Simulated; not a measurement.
Rows from a G0W0 calculation on AlGaP2 (zincblende [001] superlattice) (P-4m2) (G0W0 on LDA, plane waves, PAW; 4×4×2 mesh, 119 empty bands, screening to 48 eV), in eV. Spin-orbit coupling is left out.

The structure was built from a prototype and need not be the compound's stable phase.

| row | Σx | Σc | Vxc | Z |
| --- | --- | --- | --- | --- |
| A | -6.02 | -3.63 | -10.16 | 0.79 |
| B | -6.08 | -3.51 | -10.10 | 0.79 |
| C | -15.87 | 2.55 | -13.21 | 0.75 |
| D | -6.21 | -3.52 | -10.23 | 0.79 |
| E | -7.30 | -3.69 | -11.72 | 0.79 |
| F | -16.75 | 1.83 | -14.97 | 0.77 |

Which rows are filled states and which are empty ones, and how can one tell?

Filled: C and F. Empty: A, B, D and E. The sign of Σc tells: for a filled state bare exchange, which holds its interaction with itself, lies below Vxc (Σx − Vxc is -1.8 eV or lower here) and screening gives part back as a positive Σc. For an empty state Σx lies above Vxc (+4.0 eV or more) and the Coulomb hole leaves Σc negative.

Measured cost: 11 s on 1 × NVIDIA H100 80GB HBM3 (shared by up to 6 runs) with 3 threads of AMD EPYC 7R13 (Zen 3), shared host (G0W0, LDA, AlGaP2, 8 atoms, k-mesh 4×4×2, cutoff 420 eV, 119 empty bands, screening cutoff 48 eV, contour deformation).

[Runs of the session that timed out or met a known fault of the program may be left out.]

[Cells called generated may have been cut or substituted from an entry of the Crystallography Open Database or the Materials Project.]

[Hosts, paths, dates, database ids (printed as entryN), source tags and the programs' standing remarks are cut or masked in the printed files.]
